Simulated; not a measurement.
**Band gap of Ga2AsP (zincblende [001] superlattice) (P-4m2) from density functionals to GW**

Wanted: a ladder of band gaps for Ga2AsP (zincblende [001] superlattice) (P-4m2), from density functionals to G0W0.

Program: an electronic-structure code. Level of theory: density functionals, hybrids and G0W0, plane waves, PAW. Results are calculated unless marked as measured.

The structure was built from a prototype and need not be the compound's stable phase.

## Step 1: Starting point

The structure is tetragonal, space group P-4m2 (No. 115). Conventional cell: a = 3.926 Å, b = 3.926 Å, c = 5.540 Å, α = 90.00°, β = 90.00°, γ = 90.00°. Ga has 2 P at 2.37 Å and 2 As at 2.43 Å nearest. As has 4 Ga at 2.43 Å nearest. P has 4 Ga at 2.37 Å nearest. It derives from GaAs. Farther neighbours are not listed.

The structure was relaxed with PBEsol. The runs that relaxed it are not among those shown.

The logs state that the PAW files were generated under PBE.

## Step 2: PBEsol on the 6×6×4 mesh

Levels along a band path and on the mesh show where this functional puts the band edges.

This step: DFT, PBEsol, plane waves, PAW; PAW set soft_1.

The input, input.yaml:

```yaml
crystal:
  lattice:
    - [3.9260928781, 0.0, 0.0]
    - [0.0, 3.9260928781, 0.0]
    - [0.0, 0.0, 5.5400331922]
  atoms:
    - { symbol: Ga, position: [0.0, 0.0, 0.1207339346] }
    - { symbol: As, position: [0.5, 0.0, 0.3795733141] }
    - { symbol: Ga, position: [0.5, 0.5, 0.6384126936] }
    - { symbol: P, position: [0.0, 0.5, 0.8795733141] }
kpoints:
  mp_grid: { grid: [6, 6, 4] }
  band_path:
    path:
      - [[0.0, 0.0, 0.0], [0.0, 0.5, 0.0], [0.5, 0.5, 0.0], [0.0, 0.0, 0.0], [0.0, 0.0, 0.5], [0.0, 0.5, 0.5], [0.5, 0.5, 0.5], [0.0, 0.0, 0.5]]
      - [[0.0, 0.5, 0.0], [0.0, 0.5, 0.5]]
      - [[0.5, 0.5, 0.0], [0.5, 0.5, 0.5]]
    npoints: 10
hamiltonian:
  xc: pbesol
  pseudopotentials: { kind: paw, paw: { folder: soft_1 }, xc_functional: pbe }
scf:
  occupations: { method: fermi_dirac, width: 0.02 }
  n_extra_bands: 5
output:
  eigenvalues: true
  forces: true
  stress: true
  write_density: true
  write_potential: true
  elf: true
  volumetric_format: npy
```

Run with:

```
$ dft run input.yaml --threads 8 --pin off --max-ram 17510MiB --backend cpu --events-out ev --progress --plain --runs-dir out
```

Numbers of over 12 decimals in the logs are rounded to 6 here.

What it wrote:

```text
scf.n_extra_bands = 5 over 23 filled bands (N_el = 46.0): the run solves 28 bands
Engine: dft, aarch64-unknown-linux-gnu
Pseudopotentials: kind: paw
Pseudopotential: Ga, paw, valence charge 13, recommended cutoff 420 eV (normal), soft_1/Ga.paw
Pseudopotential: As, paw, valence charge 15, recommended cutoff 420 eV (normal), soft_1/As.paw
Pseudopotential: P, paw, valence charge 5, recommended cutoff 420 eV (normal), soft_1/P.paw
Functional definition: PBEsol
  exchange = pbesol_x
  correlation = pbesol_c
Crystal: 4 atoms, lattice volume = 85.395 Å³
Basis set: ecut = 420 eV, 1691 PW (Γ), exchange–correlation on 54×54×80 points (8 copies of the dense FFT grid, shifted against one another)
Bands: 28, of which v1, the nominal top of the filled ones, is band 23 counted from 1 (22 counted from 0)
Symmetry: 8 space group operations
Space group: P-4m2 (ITA 115), of the structure as read, at distance tolerance 4.4e-5 Å
k-points: 30 of 144 (time reversal used)
Non-local potential: Ga, projectors of the file, l = 0: 2, l = 1: 2, l = 2: 3, l = 3: 1
Non-local potential: As, projectors of the file, l = 0: 2, l = 1: 2, l = 2: 3, l = 3: 1
Non-local potential: P, projectors of the file, l = 0: 2, l = 1: 2, l = 2: 1
PAW form: soft (Blöchl's): semilocal exchange-correlation on the pseudo side does not see the compensation charge
PAW frozen core: Ga, regenerated for the run's functional, and the local potential with it (the file was generated under x = pbe(κ = 0.804, μ = 0.219515), c = pbe(β = 0.066725))
PAW frozen core: As, regenerated for the run's functional, and the local potential with it (the file was generated under x = pbe(κ = 0.804, μ = 0.219515), c = pbe(β = 0.066725))
PAW frozen core: P, regenerated for the run's functional, and the local potential with it (the file was generated under x = pbe(κ = 0.804, μ = 0.219515), c = pbe(β = 0.066725))
PAW one-centre angular grid: Ga, 590 points (default); XC on 64 Gauss nodes
PAW one-centre angular grid: As, 590 points (default); XC on 64 Gauss nodes
PAW one-centre angular grid: P, 110 points (default); XC on 64 Gauss nodes
Initial density: superposition of atomic densities (chi_scale 0.1, normalization cell, long waves kept (reshape's long-wave potential 0.02 eV rms))
Initial wavefunctions: pseudopotential atomic-orbital guess
Functional: x = pbesol(κ = 0.804, μ = 0.123457), c = pbesol(β = 0.046)
SCF iter   1: F=—  HF=-13041.174183 eV  |F-HF|=—  |Δ(HF+E_count)|=         —  Δρ=4.48e-2  dr2=1.18e0  ethr=3.10e-3  ⟨swp⟩=7.3  Hψ=3976  notcnv=0
preconditioner: auto → Resta (q_TF=auto, 2.461 Å⁻¹)  ε∞=3.8  [insulator: Δε(μ)=1.059 eV  Ē_g=14.335 eV  σ=0.020 eV  W_gap=1.00  n_scr=20 (ndim 8)  ℏωp=24.1 eV  f_vac=0.000  D(μ)=0.00/eV (n_scr^D=0)  ε∞_Penn≈3.8]
SCF iter   2: F=—  HF=-13040.965327 eV  |F-HF|=—  |Δ(HF+E_count)|=   2.09e-1  Δρ=2.47e-2  dr2=3.54e-1  ethr=2.56e-3  ⟨swp⟩=2.0  Hψ=1202  notcnv=0  defer=29
SCF iter   3: F=—  HF=-13040.884968 eV  |F-HF|=—  |Δ(HF+E_count)|=   8.04e-2  Δρ=2.91e-3  dr2=1.17e-2  ethr=7.70e-4  ⟨swp⟩=2.6  Hψ=1148  notcnv=0  defer=29
SCF iter   4: F=—  HF=-13040.884157 eV  |F-HF|=—  |Δ(HF+E_count)|=   8.11e-4  Δρ=1.17e-3  dr2=1.88e-3  ethr=2.54e-5  ⟨swp⟩=3.0  Hψ=1691  notcnv=0  defer=29
SCF iter   5: F=—  HF=-13040.884325 eV  |F-HF|=—  |Δ(HF+E_count)|=   1.68e-4  Δρ=8.39e-4  dr2=4.12e-4  ethr=4.08e-6  ⟨swp⟩=2.0  Hψ=1622  notcnv=0  defer=29
SCF iter   6: F=—  HF=-13040.884601 eV  |F-HF|=—  |Δ(HF+E_count)|=   2.77e-4  Δρ=2.20e-4  dr2=4.59e-5  ethr=8.96e-7  ⟨swp⟩=2.0  Hψ=1376  notcnv=0  defer=29
SCF iter   7: F=—  HF=-13040.884580 eV  |F-HF|=—  |Δ(HF+E_count)|=   2.19e-5  Δρ=6.68e-5  dr2=2.60e-6  ethr=9.98e-8  ⟨swp⟩=2.0  Hψ=1530  notcnv=0  defer=29
SCF iter   8: F=—  HF=-13040.884587 eV  |F-HF|=—  |Δ(HF+E_count)|=   7.18e-6  Δρ=2.14e-5  dr2=2.52e-7  ethr=5.65e-9  ⟨swp⟩=2.0  Hψ=1351  notcnv=0  defer=29
SCF iter   9: F=-13040.884587 eV  HF=-13040.884587 eV  |F-HF|=6.22e-9  |Δ(HF+E_count)|=   5.60e-7  Δρ=3.08e-6  dr2=7.03e-9  ethr=2.17e-10  ⟨swp⟩=15.3  Hψ=6315  notcnv=0
SCF 1 converged in 9 iterations: F = -13040.884587 eV  dr2 = 7.03e-9
[...]
NSCF: frozen V_eff on 93 k-points
SCF converged after 9 iterations
Free energy (F): -13040.884587 eV
Harris-Foulkes:  -13040.884587 eV  (|F-HF|=6.22e-9)
Internal energy: -13040.884587 eV  (E = F + TS)
E sigma→0 (E₀):  -13040.884587 eV
Fermi energy:    7.999306 eV
--- Per-component energies (eV) ---
  E_band       = -383.943562
  E_kinetic    = 390.607799
  E_local      = -5529.817258  (includes V_loc(G=0)·N_el)
  E_nonlocal   = -543.275904
  E_hartree    = 3240.854721
  E_xc         = -268.024258
  E_vxc        = -247.220230  (∫ρ·V_xc dr)
  E_paw        = -6418.938481  (= ΣΔE_a)
  E_vpaw       = -935.946504  (= ΣTr[D̂ρ^β])
  E_aug_tail   = -0.000429  (compensation charges beyond the density's cutoff)
  E_ewald      = -3915.029262
  E_core_change = 2.738485  (= ΣΔE_core)
  E_smearing   = -0.000000  (= −TS)
  E_closure    = 0.000000  (closes the sum)
  Σ components = -13040.884587   (vs F -13040.884587, Δ=0.00e0)
--- Forces (eV/Å), atoms counted from 1 ---
  atom   1  Ga     0.00000000     0.00000000    -0.00422018
  atom   2  As    -0.00000000     0.00000000     0.00000000
  atom   3  Ga     0.00000000     0.00000000     0.00422018
  atom   4  P     -0.00000000     0.00000000     0.00000000
  max |Σ_I F_I| component: 5.29e-17 eV/Å
--- Stress (GPa, compression-positive) ---
       -0.045725       0.000000      -0.000000
        0.000000      -0.045725       0.000000
       -0.000000       0.000000      -0.029670
  P = ⅓ Tr σ = -0.0404 GPa (-0.404 kbar)
--- Band table (eV; the first three rows and the last of 30) ---
  k-point 0: bands = [... 19 lower, 4.6978, 7.4478, 7.4711, 7.4711, 8.5107, 8.8934, 9.0276, 11.2081, ... 1 higher]
  k-point 1: bands = [... 19 lower, 4.9482, 5.6731, 6.8164, 6.8164, 8.8392, 9.6573, 10.1429, 10.6932, ... 1 higher]
  k-point 2: bands = [... 19 lower, 5.4710, 5.4710, 5.9893, 5.9893, 9.2049, 9.5844, 10.8293, 10.9595, ... 1 higher]
  k-point 29: bands = [... 19 lower, 3.8434, 3.8434, 3.9945, 4.0174, 12.0370, 12.1213, 12.1742, 12.1742, ... 1 higher]
```

Elapsed: 2.4 s, on 8 threads of Arm Neoverse V2, shared host; peak memory 0.49 GiB.

In the SCF lines HF is the Harris–Foulkes energy and dr2 the Hartree energy of the density residual, in eV; the loop may stop once dr2 is under the threshold and the program's other checks hold. Hψ counts applications of the Hamiltonian.

Numbers from this step:

```yaml
pressure: -0.04037 GPa
filled_bands: 23
gap: 1.040 eV
valence_top_at: Γ
conduction_bottom_at: Γ
least_direct_gap: 1.040 eV
```

Over mesh and path the gap is 1.040 eV, direct, at k = Γ.

## Step 3: PBEsol+SOC on the 6×6×4 mesh

This run has two-component orbitals with spin-orbit coupling.

This step: DFT, PBEsol with spin-orbit coupling, plane waves, PAW; PAW set soft_1.

The input, input.yaml:

```yaml
crystal:
  lattice:
    - [3.9260928781, 0.0, 0.0]
    - [0.0, 3.9260928781, 0.0]
    - [0.0, 0.0, 5.5400331922]
  atoms:
    - { symbol: Ga, position: [0.0, 0.0, 0.1207339346] }
    - { symbol: As, position: [0.5, 0.0, 0.3795733141] }
    - { symbol: Ga, position: [0.5, 0.5, 0.6384126936] }
    - { symbol: P, position: [0.0, 0.5, 0.8795733141] }
kpoints:
  mp_grid: { grid: [6, 6, 4] }
  band_path:
    path:
      - [0.0, 0.0, 0.0]
      - [0.0, 0.5, 0.0]
      - [0.5, 0.5, 0.0]
      - [0.0, 0.0, 0.5]
      - [0.0, 0.5, 0.5]
      - [0.5, 0.5, 0.5]
    npoints: 1
hamiltonian:
  xc: pbesol
  pseudopotentials: { kind: paw_fr, paw: { folder: soft_1 }, xc_functional: pbe }
scf:
  occupations: { method: fermi_dirac, width: 0.02 }
  n_extra_bands: 10
magnetization:
  noncollinear: true
  spin_orbit: true
output:
  eigenvalues: true
  forces: true
  stress: true
```

What it wrote:

```text
[...]
non-collinear run that drives no moment, with spin-orbit: no starting moment large enough to seed its density (crystal.atoms[].spin), no starting occupations that ask for one, no magnetisation constraint and no magnetic field, so the semilocal B_xc is pinned to zero
Crystal: 4 atoms, lattice volume = 85.395 Å³
Basis set: ecut = 420 eV, 1691 PW (Γ), exchange–correlation on 54×54×80 points (8 copies of the dense FFT grid, shifted against one another)
Bands: 56, of which v1, the nominal top of the filled ones, is band 46 counted from 1 (45 counted from 0)
Symmetry: 8 space group operations + 8 with time reversal
[...]
k-points: 30 of 144 (time reversal used)
Projection manifold: j_resolved (fully-relativistic pseudo-atomic orbitals)
[...]
--- Forces (eV/Å), atoms counted from 1 ---
  atom   1  Ga     0.00000000     0.00000000    -0.00421298
  atom   2  As    -0.00000000     0.00000000     0.00000000
  atom   3  Ga     0.00000000     0.00000000     0.00421298
  atom   4  P     -0.00000000     0.00000000     0.00000000
  max |Σ_I F_I| component: 2.60e-17 eV/Å
--- Stress (GPa, compression-positive) ---
       -0.059529       0.000000      -0.000000
        0.000000      -0.059529       0.000000
       -0.000000       0.000000      -0.042327
  P = ⅓ Tr σ = -0.0538 GPa (-0.538 kbar)
--- Band table (eV; the first three rows and the last of 30) ---
  k-point 0: bands = [... 42 lower, 7.5257, 7.5257, 7.5469, 7.5469, 8.5113, 8.5113, 8.8934, 8.8934, ... 6 higher]
  k-point 1: bands = [... 42 lower, 6.7618, 6.7618, 6.8697, 6.8697, 8.8389, 8.8389, 9.6569, 9.6569, ... 6 higher]
  k-point 2: bands = [... 42 lower, 5.9329, 5.9329, 6.0413, 6.0413, 9.2041, 9.2041, 9.5835, 9.5835, ... 6 higher]
  k-point 29: bands = [... 42 lower, 3.9770, 3.9770, 4.0371, 4.0371, 12.0029, 12.0029, 12.1203, 12.1203, ... 6 higher]
[key lines of the parts left out:]
SCF converged after 9 iterations
Magnetization: |M| = 0.0000 μB,  M = (+0.0000, +0.0000, +0.0000) μB
Free energy (F): -13041.160508 eV
Fermi energy:    8.032025 eV
```

Wall time 7.7 s (8 threads); peak memory 1.1 GiB; 56 s of CPU time.

This step gave:

```yaml
pressure: -0.05379 GPa
gap: 0.9643 eV
valence_top_at: Γ
conduction_bottom_at: Γ
least_direct_gap: 0.9643 eV
```

Over mesh and listed points the gap is 0.964 eV, direct, at k = Γ. PBEsol+SOC against PBEsol: 0.964 − 1.040 = −0.076 eV, with the same mesh, set of files (read in its fully relativistic form for the spin-orbit run) and cutoff, and both edges at the same k points. The spin-orbit run sees mesh and listed points alone, so its gap is an upper bound: the coupling can move an edge off these points, the more so as this crystal has no centre of inversion, and the change over the zone, its sign included where it is small, is not known.

## Step 4: HSE06 on the 4×4×4 mesh

HSE06 mixes in a quarter of exact exchange at short range.

This step: DFT, HSE06, plane waves, PAW; PAW set soft_1.

Changes to input.yaml since step 3:

```diff
@@ -11,3 +11,3 @@
 kpoints:
-  mp_grid: { grid: [6, 6, 4] }
+  mp_grid: { grid: [4, 4, 4] }
   band_path:
@@ -22,13 +22,8 @@
 hamiltonian:
-  xc: pbesol
-  pseudopotentials: { kind: paw_fr, paw: { folder: soft_1 }, xc_functional: pbe }
+  xc: hse06
+  pseudopotentials: { kind: paw, paw: { folder: soft_1 } }
 scf:
-  occupations: { method: fermi_dirac, width: 0.02 }
-  n_extra_bands: 10
-magnetization:
-  noncollinear: true
-  spin_orbit: true
+  occupations: { method: fixed }
+  n_extra_bands: 5
 output:
   eigenvalues: true
-  forces: true
-  stress: true
```

What it wrote:

```text
[...]
davidson cushion auto → on  (no smearing: the cushion is to keep the highest requested band from converging to the state above it; pin scf.eigensolver.cushion to override)
Crystal: 4 atoms, lattice volume = 85.395 Å³
Basis set: ecut = 420 eV, 1691 PW (Γ)
Bands: 28, of which v1, the nominal top of the filled ones, is band 23 counted from 1 (22 counted from 0)
Symmetry: 8 space group operations
[...]
k-points: 18 of 64 (time reversal used)
[...]
Fermi energy:    7.161837 eV
[...]
--- Band table (eV; the first three rows and the last of 18) ---
  k-point 0: bands = [... 19 lower, 4.1565, 7.1551, 7.1618, 7.1618, 9.1543, 9.4162, 9.5372, 11.7900, ... 1 higher]
  k-point 1: bands = [... 19 lower, 4.4320, 5.4145, 6.4784, 6.4784, 9.3118, 10.1919, 10.7937, 11.2644, ... 1 higher]
  k-point 2: bands = [... 19 lower, 5.0002, 5.0002, 5.5913, 5.5913, 9.7395, 10.0791, 11.4755, 11.6022, ... 1 higher]
  k-point 17: bands = [... 19 lower, 3.2704, 3.2704, 3.4445, 3.5121, 12.6066, 12.6840, 12.9667, 12.9667, ... 1 higher]
[key lines of the parts left out:]
Free energy (F): -13182.100137 eV
```

It took 21 s on 8 threads; peak memory 1.9 GiB; 2.3 min of CPU time.

Numbers from this step:

* gap: 1.891 eV
* valence top at: Γ
* conduction bottom at: M
* least direct gap: 1.993 eV
* exact-exchange fraction: 0.25

Over mesh and listed points the gap is 1.891 eV, from k = Γ to k = (0.500, 0.500, 0.000). The least direct gap found is 1.993 eV, at k = Γ. HSE06 against PBEsol: 1.891 − 1.040 = +0.851 eV. The runs also differ in mesh (6×6×4 and 4×4×4), and the conduction bottom lies at another k point, so how much of this comes from the functional alone is not known.

[end of part 1 of 2]

[Paths, hosts, dates, memory and timing lines, banners, echoed tables and standing remarks are left out of the program output.]

[Logs are printed without paths, hosts, clocks, repeated set-up lines and the standing remarks that a program may print on its own settings, such as how far it seeks lower states.]

[Runs of the session that timed out or met a known fault of the program may be left out.]

[Cells called generated may have been cut or substituted from an entry of the Crystallography Open Database or the Materials Project.]

[Hosts, paths, dates, database ids (printed as entryN), source tags and the programs' standing remarks are cut or masked in the printed files.]

[Where an RPA ε∞ is given, it is that of the G0W0 mesh and is not shown converged in it. Names of k-points follow the symmetry that the program found, which can be lower than the space group named. Band edges on a path are those of the sampled points; other points can move an edge, and change direct to indirect where valleys lie close.]

[Hybrid gaps are those of their k-mesh and are not shown converged in it.]
